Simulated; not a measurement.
# InAs wire along [110], 24 atoms a period, H-terminated: bands by functional and under strain, part 2 of 4

Aim: is the InAs wire along [110], 24 atoms a period, H-terminated a metal or a semiconductor?

DFT PBE, plane waves, PAW; relaxation of a wire's period; PAW set soft_1 (the session's first sound run).

So far. Step 2 (Relaxing the period): The cell's length comes to 4.469 Å with spin left out.

## 3. The perfect wire

This step: DFT PBE, plane waves, PAW; bands of a perfect wire; PAW set soft_1.

At the relaxed period the bands are computed along the axis; those that cross an energy going forward count the channels that a perfect wire would open there.

The input, input.yaml:

```yaml
crystal:
  lattice:
    - [22.65, 0.0, 0.0]
    - [0.0, 20.649, 0.0]
    - [0.0, 0.0, 4.4691933302]
  atoms:
    - { symbol: H, position: [0.183744417, 0.542330034, 0.0] }
    - { symbol: In, position: [0.195879034, 0.458447188, 0.0] }
    - { symbol: As, position: [0.401759468, 0.547926305, 0.0] }
    - { symbol: As, position: [0.396275871, 0.754635782, 0.0] }
    - { symbol: H, position: [0.436497004, 0.813835817, 0.0] }
    - { symbol: In, position: [0.47099322, 0.652228255, 0.0] }
    - { symbol: In, position: [0.468421068, 0.441087992, 0.0] }
    - { symbol: As, position: [0.672557229, 0.563086975, 0.0] }
    - { symbol: As, position: [0.667962099, 0.754603332, 0.0] }
    - { symbol: H, position: [0.702000505, 0.818586641, 0.0] }
    - { symbol: In, position: [0.753987199, 0.663306848, 0.0] }
    - { symbol: In, position: [0.732734877, 0.455809159, 0.0] }
    - { symbol: H, position: [0.233660395, 0.653254829, 0.248550087] }
    - { symbol: H, position: [0.78924241, 0.659355187, 0.346502537] }
    - { symbol: As, position: [0.278901988, 0.653214188, 0.5] }
    - { symbol: As, position: [0.262471185, 0.437924366, 0.5] }
    - { symbol: H, position: [0.293792983, 0.258984823, 0.5] }
    - { symbol: H, position: [0.284344443, 0.837503223, 0.5] }
    - { symbol: In, position: [0.330536896, 0.333292643, 0.5] }
    - { symbol: In, position: [0.335716787, 0.53480408, 0.5] }
    - { symbol: In, position: [0.33155534, 0.771293465, 0.5] }
    - { symbol: As, position: [0.531244318, 0.239473733, 0.5] }
    - { symbol: As, position: [0.536736536, 0.659672921, 0.5] }
    - { symbol: As, position: [0.536460932, 0.448159369, 0.5] }
    - { symbol: H, position: [0.558496826, 0.838539465, 0.5] }
    - { symbol: H, position: [0.574207792, 0.182481296, 0.5] }
    - { symbol: In, position: [0.600565291, 0.341703523, 0.5] }
    - { symbol: In, position: [0.605050446, 0.554273072, 0.5] }
    - { symbol: In, position: [0.602469886, 0.76906704, 0.5] }
    - { symbol: As, position: [0.800452515, 0.449521765, 0.5] }
    - { symbol: H, position: [0.843117875, 0.392704671, 0.5] }
    - { symbol: H, position: [0.845979489, 0.503475603, 0.5] }
    - { symbol: H, position: [0.78924241, 0.659355187, 0.653497463] }
    - { symbol: H, position: [0.233660395, 0.653254829, 0.751449913] }
    - { symbol: H, position: [0.140847162, 0.399863085, 0.0] }
    - { symbol: As, position: [0.399518686, 0.33774278, 0.0] }
    - { symbol: H, position: [0.429428975, 0.154904347, 0.0] }
    - { symbol: In, position: [0.463271349, 0.230506829, 0.0] }
    - { symbol: As, position: [0.668282024, 0.34816182, 0.0] }
    - { symbol: H, position: [0.711803619, 0.291681791, 0.0] }
kpoints:
  mp_grid: { grid: [1, 1, 18] }
  band_path: { path: ["Γ", Z], npoints: 90 }
scf:
  occupations: { method: fermi_dirac, width: 0.05 }
hamiltonian:
  xc: pbe
  pseudopotentials: { kind: paw, paw: { folder: soft_1 } }
output:
  dos: { e_range: [-5, 4] }
  write_potential: true
  write_density: true
  volumetric_format: npy
```

Command:

```sh
$ dft run input.yaml --threads 4 --pin off --max-ram 16384MiB --backend cpu --events-out ev --progress --plain --runs-dir out
```

Numbers of over 12 decimals in the logs are rounded to 6 here.

What it wrote:

```text
[...]
Crystal: 40 atoms, lattice volume = 2090.241 Å³
Basis set: ecut = 420 eV, 40993 PW (Γ)
Bands: 216, of which v1, the nominal top of the filled ones, is band 176 counted from 1 (175 counted from 0)
Symmetry: 2 space group operations
[...]
k-points: 10 of 18
[...]
SCF iter   1: F=—  HF=-125707.795429 eV  |F-HF|=—  |Δ(HF+E_count)|=         —  Δρ=2.92e-2  dr2=2.28e1  ethr=3.10e-3  ⟨swp⟩=6.3  Hψ=8931  notcnv=0  defer=104
[...]
SCF iter  13: F=-125700.973368 eV  HF=-125700.973368 eV  |F-HF|=2.56e-8  |Δ(HF+E_count)|=   1.99e-7  Δρ=1.04e-6  dr2=6.78e-8  ethr=2.84e-11  ⟨swp⟩=14.4  Hψ=9026  notcnv=0
SCF 1 converged in 13 iterations: F = -125700.973368 eV  dr2 = 6.78e-8
[...]
NSCF: frozen V_eff on 91 k-points
WARN: pass on a band path, mesh or list of k-points: the 91 k-points are solved 24 at a time at the most, because the 14.40 GiB of host memory that the pass is priced against does not hold them all with the solver's workspace as planned. The pass can take longer, above all where fewer k-points are solved at a time than the run has threads. As a rule a larger memory budget leaves room for more at once. The budget is what a run with no `--max-ram-frac` typed is planned for, 0.8 of the host's memory or its container's limit. More memory there lifts it, and so does a share over 0.88 that is typed (of such a share the budget is ten elevenths): [rest of the remark cut]
WARN: The output density's exchange-correlation potential varies sharply where the density is thin. Do not read a vacuum level from v_tot or v_xc, or from such a field of the output density. On a cell that repeats whose density bears no net charge and no dipole along the vacuum's axis use v_es (v_loc + v_h of the components); under efield.dipole_correction with no amplitude use v_es + v_field, which holds any externa [...]
SCF converged after 13 iterations
Free energy (F): -125700.973368 eV
[...]
Internal energy: -125700.968693 eV  (E = F + TS)
E sigma→0 (E₀):  -125700.971030 eV
Entropy (-TS):   -0.004676 eV (-0.117 meV/atom)
Fermi energy:    -0.128320 eV
[...]
--- Band table (eV; the first three rows and the last of 10) ---
  k-point 0: bands = [... 172 lower, -1.2782, -1.2164, -0.8187, -0.2309, -0.0239, 0.2991, 0.4199, 0.5938, ... 36 higher]
  k-point 1: bands = [... 172 lower, -1.3410, -1.1785, -0.8943, -0.3959, 0.1242, 0.4544, 0.5546, 0.7309, ... 36 higher]
  k-point 2: bands = [... 172 lower, -1.3892, -1.2364, -1.0188, -0.6866, 0.4308, 0.7802, 0.8634, 1.0300, ... 36 higher]
  k-point 9: bands = [... 172 lower, -1.9431, -1.8673, -1.8299, -1.6432, 0.9500, 1.0307, 1.3886, 1.4662, ... 36 higher]
```

The job ended after 25 min (4 threads of Arm Neoverse V1, shared host; peak memory 11 GiB; 1.7 h of CPU time).

Reading the cycles: dr2 is the Hartree energy of the density residual (eV), the measure of convergence; HF is the Harris–Foulkes estimate of the energy, which meets the free energy F at convergence.

This step gave:

| Property | Result |
| --- | --- |
| energy at zero smearing | -125700.9710 eV |
| band gap | 0.2070 eV |

Electronic bands along the path, in eV, zero at the Fermi level; v1 is the highest filled band, c1 the lowest empty one:

```tsv
point	v4	v3	v2	v1	c1	c2	c3	c4
Γ	-1.15	-1.09	-0.69	-0.10	0.10	0.43	0.55	0.72
halfway	-1.45	-1.37	-1.24	-1.12	1.18	1.28	1.69	1.72
Z	-1.81	-1.74	-1.70	-1.51	1.08	1.16	1.52	1.59
```

The gap is 0.207 eV, with spin left out.

The path shows a direct gap of 0.21 eV (valence top at Γ, conduction bottom at Γ).

## 4. Levels at the same atoms

This step: DFT r2SCAN, plane waves, PAW; bands of a perfect wire at the PBE geometry; PAW set soft_1.

The atoms stay at the PBE geometry and the functional changes. r2SCAN also reads the kinetic-energy density; it often gives larger moments and wider gaps than PBE, at a higher cost.

Changes to input.yaml since step 3:

```diff
@@ -47,3 +47,3 @@
 kpoints:
-  mp_grid: { grid: [1, 1, 18] }
+  mp_grid: { grid: [1, 1, 14] }
   band_path: { path: ["Γ", Z], npoints: 90 }
@@ -52,8 +52,3 @@
 hamiltonian:
-  xc: pbe
+  xc: r2scan
   pseudopotentials: { kind: paw, paw: { folder: soft_1 } }
-output:
-  dos: { e_range: [-5, 4] }
-  write_potential: true
-  write_density: true
-  volumetric_format: npy
```

What it wrote:

```text
Engine: dft, aarch64-unknown-linux-gnu
Pseudopotentials: kind: paw
Pseudopotential: H, paw, valence charge 1, recommended cutoff 500 eV (meta_gga), soft_1/H.paw
Pseudopotential: In, paw, valence charge 13, recommended cutoff 500 eV (meta_gga), soft_1/In.paw
Pseudopotential: As, paw, valence charge 15, recommended cutoff 500 eV (meta_gga), soft_1/As.paw
Functional definition: r2SCAN
  parameter k0 = 0.174
  parameter k1 = 0.065
  parameter a1 = 4.9479
  exchange = r2scan_x(k0 = k0, k1 = k1, a1 = a1)
  correlation = r2scan_c
Crystal: 40 atoms, lattice volume = 2090.241 Å³
Basis set: ecut = 500 eV, 52973 PW (Γ), exchange–correlation on 720×640×144 points (64 copies of the dense FFT grid, shifted against one another)
Bands: 216, of which v1, the nominal top of the filled ones, is band 176 counted from 1 (175 counted from 0)
Symmetry: 2 space group operations
Space group: Pm (ITA 6), of the structure as read, at distance tolerance 1.3e-4 Å
k-points: 8 of 14
Non-local potential: H, projectors of the file, l = 0: 2, l = 1: 1
Non-local potential: In, projectors of the file, l = 0: 2, l = 1: 2, l = 2: 2, l = 3: 1
Non-local potential: As, projectors of the file, l = 0: 2, l = 1: 2, l = 2: 3, l = 3: 1
PAW form: soft (Blöchl's): semilocal exchange-correlation on the pseudo side does not see the compensation charge
PAW frozen core: In, regenerated for the run's functional (the file was generated under x = pbe(κ = 0.804, μ = 0.219515), c = pbe(β = 0.066725))
PAW frozen core: As, regenerated for the run's functional (the file was generated under x = pbe(κ = 0.804, μ = 0.219515), c = pbe(β = 0.066725))
PAW one-centre angular grid: H, 302 points (default); XC on 160 Gauss nodes
PAW one-centre angular grid: In, 590 points (default); XC on 160 Gauss nodes
PAW one-centre angular grid: As, 590 points (default); XC on 160 Gauss nodes
Initial density: superposition of atomic densities (neutral atoms: chi_scale 0, normalization atom)
Initial wavefunctions: pseudopotential atomic-orbital guess
Functional: x = r2scan, c = r2scan; τ floored in thin density (d = 2e-4 eV/Å³)
SCF iter   1: F=—  HF=-125978.447459 eV  |F-HF|=—  |Δ(HF+E_count)|=         —  Δρ=2.86e-2  dr2=2.21e1  dr2_τ=2.21e-1  ethr=3.10e-3  ⟨swp⟩=6.4  Hψ=7167  notcnv=0  defer=82
preconditioner: auto → Resta (q_TF=auto, 2.027 Å⁻¹)  ε∞=1.8  [insulator: Δε(μ)=1.376 eV  Ē_g=13.782 eV  σ=0.050 eV  W_gap=1.00  n_scr=308 (ndim 8)  ℏωp=12.4 eV  f_vac=0.549  D(μ)=0.00/eV (n_scr^D=0)  ε∞_Penn≈1.8  vacuum switching on, ρ_ref=1.4e-2 e/Å³]
SCF iter   2: F=—  HF=-125973.868973 eV  |F-HF|=—  |Δ(HF+E_count)|=    4.58e0  Δρ=1.30e-2  dr2=3.66e0  dr2_τ=4.95e-2  ethr=3.10e-3  ⟨swp⟩=3.5  Hψ=3007  notcnv=0  defer=261
[...]
SCF iter  11: F=—  HF=-125973.691487 eV  |F-HF|=—  |Δ(HF+E_count)|=   1.69e-6  Δρ=2.14e-6  dr2=2.13e-7  dr2_τ=2.66e-9  ethr=3.12e-10  ⟨swp⟩=2.2  Hψ=2699  notcnv=0  defer=241
SCF iter  12: F=-125973.691487 eV  HF=-125973.691487 eV  |F-HF|=3.29e-8  |Δ(HF+E_count)|=   3.12e-7  Δρ=9.19e-7  dr2=5.38e-8  dr2_τ=5.61e-10  ethr=2.84e-11  ⟨swp⟩=15.8  Hψ=7527  notcnv=0
SCF 1 converged in 12 iterations: F = -125973.691487 eV  dr2 = 5.38e-8
[...]
NSCF: frozen V_eff on 91 k-points
WARN: pass on a band path, mesh or list of k-points: the 91 k-points are solved 3 at a time at the most, because the 14.40 GiB of host memory that the pass is priced against does not hold them all with the solver's workspace as planned. The pass can take longer, above all where fewer k-points are solved at a time than the run has threads. As a rule a larger memory budget leaves room for more at once. The budget is what a run with no `--max-ram-frac` typed is planned for, 0.8 of the host's memory or its container's limit. More memory there lifts it, and so does a share over 0.88 that is typed (of such a share the budget is ten elevenths): [rest of the remark cut]
WARN: the run was ended behind the SCF: a stop after 87 completed k-points of an NSCF pass taken by its consumer. The result of record stands; what else was asked for is given out only as far as it was finished by then, or is formed of that. The run will not end as completed
SCF converged after 12 iterations
Free energy (F): -125973.691487 eV
Harris-Foulkes:  -125973.691487 eV  (|F-HF|=3.29e-8)
Internal energy: -125973.690032 eV  (E = F + TS)
E sigma→0 (E₀):  -125973.690760 eV
Entropy (-TS):   -0.001456 eV (-0.036 meV/atom)
Fermi energy:    -0.131486 eV
--- Per-component energies (eV) ---
  E_band       = -6903.974025
  E_kinetic    = 3980.306948
  E_local      = -211109.320806  (includes V_loc(G=0)·N_el)
  E_nonlocal   = -778.784537
  E_hartree    = 104036.672555
  E_xc         = -2498.180307
  E_vxc        = -2256.084118  (∫ρ·V_xc dr)
  E_paw        = -75139.462932  (= ΣΔE_a)
  E_vpaw       = -4954.167265  (= ΣTr[D̂ρ^β])
  E_aug_tail   = -0.001880  (compensation charges beyond the density's cutoff)
  E_vtau       = 140.793797  (kinetic-family band-sum trace: ∫τ·v_τ [+ j·A + Jᵃ·Aᵃ] dr)
  E_ewald      = 55540.983064
  E_core_change = -5.902136  (= ΣΔE_core)
  E_smearing   = -0.001456  (= −TS)
  E_closure    = 0.000000  (closes the sum)
  Σ components = -125973.691487   (vs F -125973.691487, Δ=0.00e0)
--- Band table (eV; the first three rows and the last of 8) ---
  k-point 0: bands = [... 172 lower, -1.4921, -1.3885, -1.0049, -0.3258, 0.0633, 0.3847, 0.5083, 0.7181, ... 36 higher]
  k-point 1: bands = [... 172 lower, -1.5606, -1.3625, -1.1163, -0.5711, 0.2876, 0.6240, 0.7226, 0.9307, ... 36 higher]
  k-point 2: bands = [... 172 lower, -1.6299, -1.4889, -1.2717, -0.9773, 0.7191, 1.0718, 1.1766, 1.3418, ... 36 higher]
  k-point 7: bands = [... 172 lower, -2.1673, -2.0767, -2.0505, -1.8590, 1.0558, 1.1614, 1.4782, 1.5698, ... 36 higher]
Error: SIGTERM received: cancelled by the caller after 87 completed k-points of an NSCF pass taken by its consumer, in an analysis behind the self-consistent cycle: that cycle's result was reported, and what else the deck asks for behind it is given out only as far as it was finished by then, or is formed of that: a resume of the run directory makes the rest
```

Elapsed: 37 min, on 4 threads; peak memory 13 GiB.

The run was cut off at the time limit after its SCF cycle had converged; no result of it is taken.

The program's message: “Error: SIGTERM received: cancelled by the caller after 87 completed k-points of an NSCF pass taken by its consumer, in an analysis behind the self-consistent cycle: that cycle's result was reported, a …”

## 5. Another level of theory

This step: DFT HSE06, plane waves, PAW; levels of a perfect wire at the PBE geometry; PAW set soft_1.

The atoms stay at the PBE geometry and the functional changes. HSE06 mixes in a quarter of short-range exact exchange, which removes part of the self-interaction that closes gaps; it is dear, so the mesh is thinner and no path is run. Against the first PBE run of this kind, the mesh along the wire has 7 points against 18.

Changes to input.yaml since step 4:

```diff
@@ -47,4 +47,3 @@
 kpoints:
-  mp_grid: { grid: [1, 1, 14] }
-  band_path: { path: ["Γ", Z], npoints: 90 }
+  mp_grid: { grid: [1, 1, 7] }
 scf:
@@ -52,3 +51,3 @@
 hamiltonian:
-  xc: r2scan
+  xc: hse06
   pseudopotentials: { kind: paw, paw: { folder: soft_1 } }
```

What it wrote:

```text
[...]
exact exchange (on PAW files that of the plane waves, all of it where the separable form is declined too) is computed from pair densities and not by density-matrix convolution, because memory is short: the convolution, which is usually faster, keeps the exchange operator as a matrix at each irreducible k-point or, where blocks serve (scf.exx.build), one block of their elements at a time (for builds on a GPU, the tabl [...]
Crystal: 40 atoms, lattice volume = 2090.241 Å³
[...]
Fermi energy:    -0.223287 eV
[...]
--- Band table (eV) ---
  k-point 0: bands = [... 172 lower, -1.7154, -1.6014, -1.2124, -0.6228, 0.1763, 0.5263]
  k-point 1: bands = [... 172 lower, -1.8765, -1.7313, -1.5011, -1.2414, 0.8745, 1.2364]
  k-point 2: bands = [... 172 lower, -2.0882, -2.0200, -1.9491, -1.7936, 1.4060, 1.4445]
  k-point 3: bands = [... 172 lower, -2.4110, -2.3125, -2.1936, -2.1173, 1.2488, 1.3561]
  guard bands above this table: 38 of the run's 216 bands. The solve was not asked for them (output.publish_guard_bands: true or output.eigenvalues: true publishes all)
[key lines of the parts left out:]
Free energy (F): -125763.417995 eV
```

Wall time 69 min (4 threads); peak memory 8.8 GiB; 4.5 h of CPU time.

Numbers from this step:

```
band gap : 0.799 eV
```

The gap is 0.799 eV, against 0.207 eV under PBE at the relaxed period.

(Part 2 of 4 ends here.)

[Logs are printed without paths, hosts, clocks, repeated set-up lines and the standing remarks that a program may print on its own settings, such as how far it seeks lower states.]

[Hosts, paths, dates, database ids (printed as entryN), source tags and the programs' standing remarks are cut or masked in the printed files.]
